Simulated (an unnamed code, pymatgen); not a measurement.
**What does YFeCuSi₂ look like in a diffractometer?**

Space group I-4m2 (no. 119), a = 3.9156 Å, c = 9.7738 Å.

```csv
site,atom,x,y,z
2a,Y,0,0,0
2d,Cu,1/2,0,1/4
2c,Fe,0,1/2,1/4
4e,Si,0,0,0.3767
```

A made-up structure: cell and coordinates come from a PBEsol relaxation of a made-up starting structure.

Q: Which lines appear with neutrons of λ = 2.52 Å between 5° and 135°, and how strong are they (lines of intensity 2 or more; no thermal factor)?

```
 2θ (°)   d (Å)      I  hkl
 29.883  4.8869   12.3  002
 40.565  3.6348    2.1  101
 60.412  2.5044   31.0  103
 62.084  2.4434   11.2  004
 63.073  2.4090  100.0  112
 80.118  1.9578   64.4  200
 86.905  1.8320   33.8  114
 87.784  1.8174    9.1  202
 92.182  1.7489   20.2  105
101.338  1.6290    2.4  006
109.550  1.5424   35.3  213
111.113  1.5279   26.6  204
127.647  1.4040   62.0  116
131.054  1.3844   59.5  220
```

The strongest lines are 112 at 63.07°, 200 at 80.12° and 116 at 127.65°. Calculated with pymatgen: kinematic powder neutron diffraction, constant wavelength, bound coherent scattering lengths of natural elements, Lorentz factor 1/(sin² θ cos θ), nuclear scattering alone.

Intensity goes as |F|² × multiplicity × Lorentz factor, with F = Σ b exp(−B s²) × Σ exp 2πi(hx + ky + lz) over the elements, s = sin θ/λ (b in fm):

| hkl | s (Å⁻¹) | Y: b·T × phase sum | Cu: b·T × phase sum | Fe: b·T × phase sum | Si: b·T × phase sum | abs F | m | L | I |
| --- | --- | --- | --- | --- | --- | --- | --- | --- | --- |
| 112 | 0.208 | 7.75 × (2.00) | 7.72 × (2.00) | 9.45 × (2.00) | 4.15 × (0.08) | 50.2 | 8 | 4.3 | 100.0 |
| 114 | 0.273 | 7.75 × (2.00) | 7.72 × (-2.00) | 9.45 × (-2.00) | 4.15 × (-4.00) | 35.4 | 8 | 2.9 | 33.8 |
| 101 | 0.138 | 7.75 × (2.00) | 7.72 × (0.00-2.00i) | 9.45 × (0.00+2.00i) | 4.15 × (-2.86) | 5.0 | 8 | 8.9 | 2.1 |

For 112, |F| is 76 % of what all atoms in phase would give; for 101 it is 8 %.

Wall times of the underlying runs (YFeCuSi2), all on 4 threads of Arm Neoverse V2, shared host:

| program | run | level | atoms | k-mesh | cutoff | wall time |
| --- | --- | --- | --- | --- | --- | --- |
| pymatgen | neutron powder pattern | – | – | – | – | 1.4 s |
| unnamed code | cell relaxation | PBEsol, spin-polarised | 5 | 10×10×10 | 420 eV | 72 s |

[Logs are printed without paths, hosts, clocks, repeated set-up lines and the standing remarks that a program may print on its own settings, such as how far it seeks lower states.]

[A formula made up here can match a known compound.]
